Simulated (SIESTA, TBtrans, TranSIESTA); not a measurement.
# Transport through 1 layer of NaF(001) between Mo(100) leads, first of a series, part 4 of 5

How does the conductance change along a series of junctions, the first being 1 layer of NaF(001) between Mo(100) leads? The current runs along the third cell vector; the first and last atoms are layers of the leads.

SIESTA 5.4.2, TranSIESTA 5.4.2 and TBtrans 5.4.2; LDA, numerical atomic orbitals (SZP), PseudoDojo norm-conserving files converted to PSML; Green functions with half-infinite leads (the session's first sound run).

So far, conductance (G₀): step 4 (transmission at zero bias, 15 atoms, case layers 1) 0.0879; step 6 (16 atoms, case layers 2) 0.00926; step 8 (19 atoms, case layers 3) 0.00283; step 10 (20 atoms, case layers 4) 9.0e-4.

### 11. Self-consistent junction, 0 V, 23 atoms, case layers 5

This step: LDA, numerical atomic orbitals (SZP), PseudoDojo norm-conserving files converted to PSML; open system by non-equilibrium Green functions (TranSIESTA 5.4.2).

System of this step: 5 layers of NaF(001) between Mo(100) leads. The cell holds 23 atoms: 13 Mo, 5 F and 5 Na. Cell: a = 3.160 Å, b = 3.160 Å, c = 33.360 Å, α = 90.0°, β = 90.0°, γ = 90.0°. Regions: left electrode layer, 4 atoms (4 Mo); scattering region, 15 atoms (5 Mo, 5 F and 5 Na); right electrode layer, 4 atoms (4 Mo). The structure's axis is c.

Changed here: layers 5.

Input file DEV.fdf:

```
SystemLabel DEV
NumberOfAtoms 23
NumberOfSpecies 3
%block ChemicalSpeciesLabel
  1 42 Mo
  2 9 F
  3 11 Na
%endblock ChemicalSpeciesLabel
LatticeConstant 1.0 Ang
%block LatticeVectors
  3.160000 0.000000 0.000000
  0.000000 3.160000 0.000000
  0.000000 0.000000 33.360000
%endblock LatticeVectors
AtomicCoordinatesFormat Ang
%block AtomicCoordinatesAndAtomicSpecies
  0.000000 0.000000 0.790000 1
  1.580000 1.580000 2.370000 1
  0.000000 0.000000 3.950000 1
  1.580000 1.580000 5.530000 1
  0.000000 0.000000 7.110000 1
  1.580000 1.580000 8.690000 1
  1.580000 1.580000 11.190000 2
  0.000000 0.000000 11.190000 3
  0.000000 0.000000 13.540000 2
  1.580000 1.580000 13.540000 3
  1.580000 1.580000 15.890000 2
  0.000000 0.000000 15.890000 3
  0.000000 0.000000 18.240000 2
  1.580000 1.580000 18.240000 3
  1.580000 1.580000 20.590000 2
  0.000000 0.000000 20.590000 3
  1.580000 1.580000 23.090000 1
  0.000000 0.000000 24.670000 1
  1.580000 1.580000 26.250000 1
  0.000000 0.000000 27.830000 1
  1.580000 1.580000 29.410000 1
  0.000000 0.000000 30.990000 1
  1.580000 1.580000 32.570000 1
%endblock AtomicCoordinatesAndAtomicSpecies
XC.Functional LDA
XC.Authors PW92
PAO.BasisSize SZP
PAO.EnergyShift 0.01 Ry
PAO.SplitNorm 0.15
Mesh.Cutoff 300 Ry
ElectronicTemperature 300 K
Spin non-polarized
MaxSCFIterations 200
SCF.MustConverge true
SCF.DM.Tolerance 0.002
SCF.H.Tolerance 0.03 eV
TS.SCF.DM.Tolerance 0.0001
TS.SCF.H.Tolerance 2.205e-04 Ry
SCF.Mixer.Method Pulay
SCF.Mixer.Weight 0.05
SCF.Mixer.History 10
WriteMullikenPop 1
%block kgrid.MonkhorstPack
  8 0 0 0.0
  0 8 0 0.0
  0 0 2 0.0
%endblock kgrid.MonkhorstPack
%block TS.Elecs
  Left
  Right
%endblock TS.Elecs
%block TS.Elec.Left
  HS ELEC.TSHS
  DM-init bulk
  chemical-potential Left
  semi-inf-direction -A3
  electrode-position 1
  bulk true
  Eta 0.0001 eV
  Out-of-core true
  tbt.Out-of-core false
%endblock TS.Elec.Left
%block TS.Elec.Right
  HS ELEC.TSHS
  DM-init bulk
  chemical-potential Right
  semi-inf-direction +A3
  electrode-position end -1
  bulk true
  Eta 0.0001 eV
  Out-of-core true
  tbt.Out-of-core false
%endblock TS.Elec.Right
%block TS.ChemPots
  Left
  Right
%endblock TS.ChemPots
%block TS.ChemPot.Left
  mu V/2
  contour.eq
    begin
      C-Left
      T-Left
    end
%endblock TS.ChemPot.Left
%block TS.Contour.C-Left
  part circle
  from -80.0 eV + V/2 to -10 kT + V/2
  points 40
  method g-legendre
%endblock TS.Contour.C-Left
%block TS.Contour.T-Left
  part tail
  from prev to inf
  points 10
  method g-fermi
%endblock TS.Contour.T-Left
%block TS.ChemPot.Right
  mu -V/2
  contour.eq
    begin
      C-Right
      T-Right
    end
%endblock TS.ChemPot.Right
%block TS.Contour.C-Right
  part circle
  from -80.0 eV - V/2 to -10 kT - V/2
  points 40
  method g-legendre
%endblock TS.Contour.C-Right
%block TS.Contour.T-Right
  part tail
  from prev to inf
  points 10
  method g-fermi
%endblock TS.Contour.T-Right
TS.Elecs.Neglect.Principal true
TS.Contours.Eq.Pole 2.5 eV
%block TS.Contours.nEq
  neq
%endblock TS.Contours.nEq
%block TS.Contour.nEq.neq
  part line
  from -|V|/2 - 5 kT to |V|/2 + 5 kT
  delta 0.02 eV
  method mid-rule
%endblock TS.Contour.nEq.neq
Diag.ParallelOverK true
SaveElectrostaticPotential true
DM.UseSaveDM true
SolutionMethod transiesta
TS.Voltage 0 eV
TS.SCF.dQ.Converge false
TS.Contours.nEq.Eta 0.005 eV
```

Launch:

```console
OMP_NUM_THREADS=1 mpirun -n 4 siesta DEV.fdf > s4.scf0.out
```

What it wrote:

```text
[...]
initatomlists: Number of atoms, orbitals, and projectors:     23   254   339
siesta: k-grid: Number of k-points = 77
ts: Voltage                                         =    0.0000 Volts
Attempting to read DM, EDM from TSDE file... Failed...
Attempting to read DM from file... Failed...
InitMesh: MESH = 36 x 36 x 360 = 466560
[...]
iscf     Eharris(eV)        E_KS(eV)     FreeEng(eV)     dDmax    Ef(eV) dHmax(eV)
[...]
ts-scf:   20   -41084.152275   -41084.150230   -41084.150230  0.000045 -3.851236  0.007539
[...]
ts-scf:   22   -41084.167864   -41084.159684   -41084.159684  0.000112 -3.851236  0.003588
ts-q:   148.874    54.839     1.141    54.839     1.144 -0.136E-02
ts-scf:   23   -41084.161377   -41084.160531   -41084.160531  0.000008 -3.851236  0.001088
[...]
SCF Convergence by DM+H criterion
max |DM_out - DM_in|         :     0.0000076905
max |H_out - H_in|      (eV) :     0.0010882825
     Q(TS) - Q(dev)          :    -0.0013629763
SCF cycle converged after 23 iterations
Total charge                  [Q]  :    261.99864
Excess charge                [dQ]  : -1.36298E-03
siesta:         Total =  -34433.649849
siesta:         Fermi =      -3.851236
Job completed
```

Elapsed: 2.5 min, on 4 MPI ranks of Arm Neoverse V1, shared host; peak memory 1.1 GiB.

The open region is not held to a fixed charge; it ends 0.0014 electron under neutrality, which is small. The largest force on an atom between the electrode layers and over 3 Å from them is 1.3 eV/Å, so this geometry lies well off its minimum at this level.

### 12. Transmission at zero bias, 23 atoms, case layers 5

This step: LDA, numerical atomic orbitals (SZP), PseudoDojo norm-conserving files converted to PSML; open system by non-equilibrium Green functions (TBtrans 5.4.2).

Input file TBT.fdf:

```
TS.Voltage 0 eV
%block TBT.k
  16 0 0 0.0
  0 16 0 0.0
  0 0 1 0.0
%endblock TBT.k
%block TBT.Contour.line
  from -1.02 eV to 1.02 eV
  delta 0.04 eV
  method mid-rule
%endblock TBT.Contour.line
TBT.T.Bulk true
TBT.DOS.Gf true
TBT.T.Eig 0
TBT.Elecs.Eta 0.0001 eV
%include DEV.fdf
```

Launch:

```console
OMP_NUM_THREADS=1 mpirun -n 4 tbtrans TBT.fdf > s4.tbt0.out
```

What it wrote:

```text
[set-up: chosen lines alone; mixer, timer, moment and ruler lines and repeats of a warning are left out throughout]
                           *  WELCOME TO TBtrans  *
reinit: Reading from file TBT.fdf
reinit: System Label: DEV
tbt: Number of transport k-points = 130
tbt: Electronic temperature (reference)             =  300.0000 K
tbt: No applied bias
tbt:           >> Electrodes <<
tbt: >> Left
tbt:   Chemical shift                               =    0.000000 eV
tbt:   Electronic temperature                       =  300.000000 K
[...]
tbt:   Chemical shift                               =    0.000000 eV
tbt:   Electronic temperature                       =  300.000000 K
tbt:   Electrode self-energy imaginary Eta          =  0.1000E-03 eV
ts:              >> TBtrans contour <<
 Left principal cell is perfect!
 Right principal cell is perfect!
Region (15): [A]-device
  [ 5 -- 19 ]
  [ 1 -- 4 ]
  [ 20 -- 23 ]
  [ 16 -- 19 ]
Region (3): [TRI] device region
tbt: [memory] sum of electrode and sparse: 5.309 MB
tbt: Estimated file size of DEV.TBT.nc: 6.509 MB
[...]
Currents (ensure entire Fermi function window):
Left -> Right, V [V] / I [A]:  0.00000     V /  0.00000     A
Left -> Right, V [V] / P [W]:  0.00000     V /  0.00000     W
```

Elapsed: 33 s, on 4 MPI ranks; peak memory 0.2 GiB.

One spin. The transmission by energy, zero at the Fermi level:

| energy (eV) | transmission |
| --- | --- |
| -1.000 | 6.5e-6 |
| -0.920 | 8.9e-6 |
| -0.800 | 1.5e-5 |
| -0.720 | 1.3e-5 |
| -0.600 | 5.6e-5 |
| -0.520 | 2.4e-5 |
| -0.440 | 4.6e-5 |
| -0.320 | 2.0e-5 |
| -0.240 | 7.9e-5 |
| -0.160 | 5.9e-5 |
| -0.040 | 1.7e-4 |
| 0.000 | 2.2e-4 |
| 0.040 | 2.8e-4 |
| 0.160 | 8.3e-4 |
| 0.240 | 0.00260 |
| 0.320 | 0.0128 |
| 0.440 | 0.0243 |
| 0.520 | 0.0250 |
| 0.600 | 0.0306 |
| 0.720 | 0.0534 |
| 0.800 | 0.0574 |
| 0.920 | 0.0560 |
| 1.000 | 0.0563 |

The conductance is 2.3e-4 G0, 0.0026 times that of the case layers 1. The thermopower is negative, since T(E) rises through the Fermi level. Per area that is a resistance of 5.57 Ω µm².

### 13. Self-consistent junction, 0 V, 24 atoms, case layers 6

This step: LDA, numerical atomic orbitals (SZP), PseudoDojo norm-conserving files converted to PSML; open system by non-equilibrium Green functions (TranSIESTA 5.4.2).

System of this step: 6 layers of NaF(001) between Mo(100) leads. The cell holds 24 atoms: 12 Mo, 6 F and 6 Na. Cell: a = 3.160 Å, b = 3.160 Å, c = 34.130 Å, α = 90.0°, β = 90.0°, γ = 90.0°. Regions: left electrode layer, 4 atoms (4 Mo); scattering region, 16 atoms (4 Mo, 6 F and 6 Na); right electrode layer, 4 atoms (4 Mo). The structure's axis is c.

Changed here: layers 6.

Edit DEV.fdf of step 11 so:

```diff
@@ -1,3 +1,3 @@
 SystemLabel DEV
-NumberOfAtoms 23
+NumberOfAtoms 24
 NumberOfSpecies 3
@@ -12,3 +12,3 @@
   0.000000 3.160000 0.000000
-  0.000000 0.000000 33.360000
+  0.000000 0.000000 34.130000
 %endblock LatticeVectors
@@ -32,9 +32,10 @@
   0.000000 0.000000 20.590000 3
-  1.580000 1.580000 23.090000 1
-  0.000000 0.000000 24.670000 1
-  1.580000 1.580000 26.250000 1
-  0.000000 0.000000 27.830000 1
-  1.580000 1.580000 29.410000 1
-  0.000000 0.000000 30.990000 1
-  1.580000 1.580000 32.570000 1
+  0.000000 0.000000 22.940000 2
+  1.580000 1.580000 22.940000 3
+  0.000000 0.000000 25.440000 1
+  1.580000 1.580000 27.020000 1
+  0.000000 0.000000 28.600000 1
+  1.580000 1.580000 30.180000 1
+  0.000000 0.000000 31.760000 1
+  1.580000 1.580000 33.340000 1
 %endblock AtomicCoordinatesAndAtomicSpecies
```

Launch:

```console
OMP_NUM_THREADS=1 mpirun -n 4 siesta DEV.fdf > s5.scf0.out
```

What it wrote:

```text
[...]
initatomlists: Number of atoms, orbitals, and projectors:     24   258   342
siesta: k-grid: Number of k-points = 77
ts: Voltage                                         =    0.0000 Volts
Attempting to read DM, EDM from TSDE file... Failed...
Attempting to read DM from file... Failed...
InitMesh: MESH = 36 x 36 x 360 = 466560
[...]
iscf     Eharris(eV)        E_KS(eV)     FreeEng(eV)     dDmax    Ef(eV) dHmax(eV)
[...]
ts-scf:   20   -41081.878630   -41081.858023   -41081.858023  0.000077 -3.854183  0.011623
[...]
ts-scf:   22   -41081.905742   -41081.854282   -41081.854282  0.000174 -3.854183  0.003175
ts-q:   150.877    54.839     1.141    54.839     1.141 -0.279E-02
ts-scf:   23   -41081.851678   -41081.852981   -41081.852981  0.000023 -3.854183  0.002287
[...]
SCF Convergence by DM+H criterion
max |DM_out - DM_in|         :     0.0000228342
max |H_out - H_in|      (eV) :     0.0022866905
     Q(TS) - Q(dev)          :    -0.0027880234
SCF cycle converged after 23 iterations
Total charge                  [Q]  :    263.99721
Excess charge                [dQ]  : -2.78802E-03
siesta:         Total =  -34431.342300
siesta:         Fermi =      -3.854183
Job completed
```

The job ended after 2.6 min (4 MPI ranks; peak memory 1.1 GiB).

The open region is not held to a fixed charge; it ends 0.0028 electron under neutrality, which is small.

### 14. Transmission at zero bias, 24 atoms, case layers 6

This step: LDA, numerical atomic orbitals (SZP), PseudoDojo norm-conserving files converted to PSML; open system by non-equilibrium Green functions (TBtrans 5.4.2).

TBT.fdf is that of step 12.

Launch:

```console
OMP_NUM_THREADS=1 mpirun -n 4 tbtrans TBT.fdf > s5.tbt0.out
```

What it wrote:

```text
[set-up: chosen lines alone; mixer, timer, moment and ruler lines and repeats of a warning are left out throughout]
                           *  WELCOME TO TBtrans  *
reinit: Reading from file TBT.fdf
reinit: System Label: DEV
tbt: Number of transport k-points = 130
tbt: Electronic temperature (reference)             =  300.0000 K
tbt: No applied bias
tbt:           >> Electrodes <<
tbt: >> Left
tbt:   Chemical shift                               =    0.000000 eV
tbt:   Electronic temperature                       =  300.000000 K
[...]
tbt:   Chemical shift                               =    0.000000 eV
tbt:   Electronic temperature                       =  300.000000 K
tbt:   Electrode self-energy imaginary Eta          =  0.1000E-03 eV
ts:              >> TBtrans contour <<
 Left principal cell is perfect!
 Right principal cell is perfect!
Region (16): [A]-device
  [ 5 -- 20 ]
  [ 1 -- 4 ]
  [ 21 -- 24 ]
  [ 16 -- 20 ]
Region (4): [TRI] device region
tbt: [memory] sum of electrode and sparse: 5.303 MB
tbt: Estimated file size of DEV.TBT.nc: 6.610 MB
[...]
Currents (ensure entire Fermi function window):
Left -> Right, V [V] / I [A]:  0.00000     V /  0.00000     A
Left -> Right, V [V] / P [W]:  0.00000     V /  0.00000     W
```

Run time: 34 s. Hardware: 4 MPI ranks; peak memory 0.21 GiB.

One spin. Transmission against energy, zero at the Fermi level:

energy (eV), log10 transmission and a bar from the least value:
```
   -1.000       -5.9 
   -0.920       -5.5 ###
   -0.880       -5.1 #####
   -0.800       -5.2 ####
   -0.720       -5.3 ####
   -0.640       -4.8 #######
   -0.600       -4.6 #########
   -0.520       -5.2 #####
   -0.440       -4.5 ##########
   -0.360       -5.1 #####
   -0.320       -5.0 ######
   -0.240       -4.4 ##########
   -0.160       -4.7 ########
   -0.120       -4.5 #########
   -0.040       -4.3 ##########
    0.000       -4.2 ###########
    0.040       -4.1 ############
    0.120       -3.7 ###############
    0.160       -3.5 ################
    0.240       -2.9 ####################
    0.320       -2.0 #########################
    0.360       -1.7 ###########################
    0.440       -1.6 ############################
    0.520       -1.6 ############################
    0.600       -1.5 #############################
    0.640       -1.5 #############################
    0.720       -1.4 #############################
    0.800       -1.4 ##############################
    0.880       -1.3 ##############################
    0.920       -1.3 ##############################
    1.000       -1.3 ##############################
```

The conductance is 7.2e-5 G0, 8.1e-4 times that of the case layers 1. That is a thermal mean; T at the Fermi level itself gives 6.2e-5 G0. The thermopower is negative, since T(E) rises through the Fermi level. By hand: Mott's formula S = −(π²k²T/3e) d ln T/dE has the factor 7.33 µV/K × eV at 300 K; T(−0.05 eV) = 4.53e-5 and T(+0.05 eV) = 1.01e-4 give a slope of 8.06 per eV and S ≈ -59.1 µV/K, against -73.3 from the full integral. Per area that is a resistance of 18.0 Ω µm².

### 15. The junction at zero bias, 27 atoms, case layers 7

This step: LDA, numerical atomic orbitals (SZP), PseudoDojo norm-conserving files converted to PSML; open system by non-equilibrium Green functions (TranSIESTA 5.4.2).

System of this step: 7 layers of NaF(001) between Mo(100) leads. The cell holds 27 atoms: 13 Mo, 7 F and 7 Na. Cell: a = 3.160 Å, b = 3.160 Å, c = 38.060 Å, α = 90.0°, β = 90.0°, γ = 90.0°. Regions: left electrode layer, 4 atoms (4 Mo); scattering region, 19 atoms (5 Mo, 7 F and 7 Na); right electrode layer, 4 atoms (4 Mo). The structure's axis is c.

Changed here: layers 7.

Edit DEV.fdf of step 13 so:

```diff
@@ -1,3 +1,3 @@
 SystemLabel DEV
-NumberOfAtoms 24
+NumberOfAtoms 27
 NumberOfSpecies 3
@@ -12,3 +12,3 @@
   0.000000 3.160000 0.000000
-  0.000000 0.000000 34.130000
+  0.000000 0.000000 38.060000
 %endblock LatticeVectors
@@ -34,8 +34,11 @@
   1.580000 1.580000 22.940000 3
-  0.000000 0.000000 25.440000 1
-  1.580000 1.580000 27.020000 1
-  0.000000 0.000000 28.600000 1
-  1.580000 1.580000 30.180000 1
-  0.000000 0.000000 31.760000 1
-  1.580000 1.580000 33.340000 1
+  1.580000 1.580000 25.290000 2
+  0.000000 0.000000 25.290000 3
+  1.580000 1.580000 27.790000 1
+  0.000000 0.000000 29.370000 1
+  1.580000 1.580000 30.950000 1
+  0.000000 0.000000 32.530000 1
+  1.580000 1.580000 34.110000 1
+  0.000000 0.000000 35.690000 1
+  1.580000 1.580000 37.270000 1
 %endblock AtomicCoordinatesAndAtomicSpecies
```

Launch:

```console
OMP_NUM_THREADS=1 mpirun -n 4 siesta DEV.fdf > s6.scf0.out
```

What it wrote:

```text
[...]
initatomlists: Number of atoms, orbitals, and projectors:     27   288   381
siesta: k-grid: Number of k-points = 77
ts: Voltage                                         =    0.0000 Volts
Attempting to read DM, EDM from TSDE file... Failed...
Attempting to read DM from file... Failed...
InitMesh: MESH = 36 x 36 x 400 = 518400
[...]
iscf     Eharris(eV)        E_KS(eV)     FreeEng(eV)     dDmax    Ef(eV) dHmax(eV)
[...]
ts-scf:   19   -44907.351714   -44907.229217   -44907.229217  0.000916 -3.850316  0.122862
[...]
ts-scf:   21   -44907.212989   -44907.204493   -44907.204493  0.000089 -3.850316  0.008254
ts-q:   180.874    54.839     1.141    54.839     1.144 -0.140E-02
ts-scf:   22   -44907.206053   -44907.205273   -44907.205273  0.000014 -3.850316  0.002398
[...]
SCF Convergence by DM+H criterion
max |DM_out - DM_in|         :     0.0000136420
max |H_out - H_in|      (eV) :     0.0023976641
     Q(TS) - Q(dev)          :    -0.0013962964
SCF cycle converged after 22 iterations
Total charge                  [Q]  :    293.99860
Excess charge                [dQ]  : -1.39630E-03
siesta:         Total =  -38256.694592
siesta:         Fermi =      -3.850316
Job completed
```

Wall time 3 min (4 MPI ranks); peak memory 1.1 GiB.

The open region is not held to a fixed charge; it ends 0.0014 electron under neutrality, which is small. The largest force on an atom between the electrode layers and over 3 Å from them is 1.3 eV/Å, so this geometry lies well off its minimum at this level.

### 16. Transmission at zero bias, 27 atoms, case layers 7

This step: LDA, numerical atomic orbitals (SZP), PseudoDojo norm-conserving files converted to PSML; open system by non-equilibrium Green functions (TBtrans 5.4.2).

TBT.fdf is that of step 14.

Launch:

```console
OMP_NUM_THREADS=1 mpirun -n 4 tbtrans TBT.fdf > s6.tbt0.out
```

What it wrote:

```text
[set-up: chosen lines alone; mixer, timer, moment and ruler lines and repeats of a warning are left out throughout]
                           *  WELCOME TO TBtrans  *
reinit: Reading from file TBT.fdf
reinit: System Label: DEV
tbt: Number of transport k-points = 130
tbt: Electronic temperature (reference)             =  300.0000 K
tbt: No applied bias
tbt:           >> Electrodes <<
tbt: >> Left
tbt:   Chemical shift                               =    0.000000 eV
tbt:   Electronic temperature                       =  300.000000 K
[...]
tbt:   Chemical shift                               =    0.000000 eV
tbt:   Electronic temperature                       =  300.000000 K
tbt:   Electrode self-energy imaginary Eta          =  0.1000E-03 eV
ts:              >> TBtrans contour <<
 Left principal cell is perfect!
 Right principal cell is perfect!
Region (19): [A]-device
  [ 5 -- 23 ]
  [ 1 -- 4 ]
  [ 24 -- 27 ]
  [ 20 -- 23 ]
Region (4): [TRI] device region
tbt: [memory] sum of electrode and sparse: 5.792 MB
tbt: Estimated file size of DEV.TBT.nc: 7.369 MB
[...]
Currents (ensure entire Fermi function window):
Left -> Right, V [V] / I [A]:  0.00000     V /  0.00000     A
Left -> Right, V [V] / P [W]:  0.00000     V /  0.00000     W
```

Elapsed: 36 s, on 4 MPI ranks; peak memory 0.22 GiB.

(Part 4 of 5 ends here.)

[Logs are printed without paths, hosts, clocks, repeated set-up lines and the standing remarks that a program may print on its own settings, such as how far it seeks lower states.]

[Hosts, paths, dates, database ids (printed as entryN), source tags and the programs' standing remarks are cut or masked in the printed files.]

[The hand estimate by Mott's formula is printed only where it lies within 25 % of the full integral.]
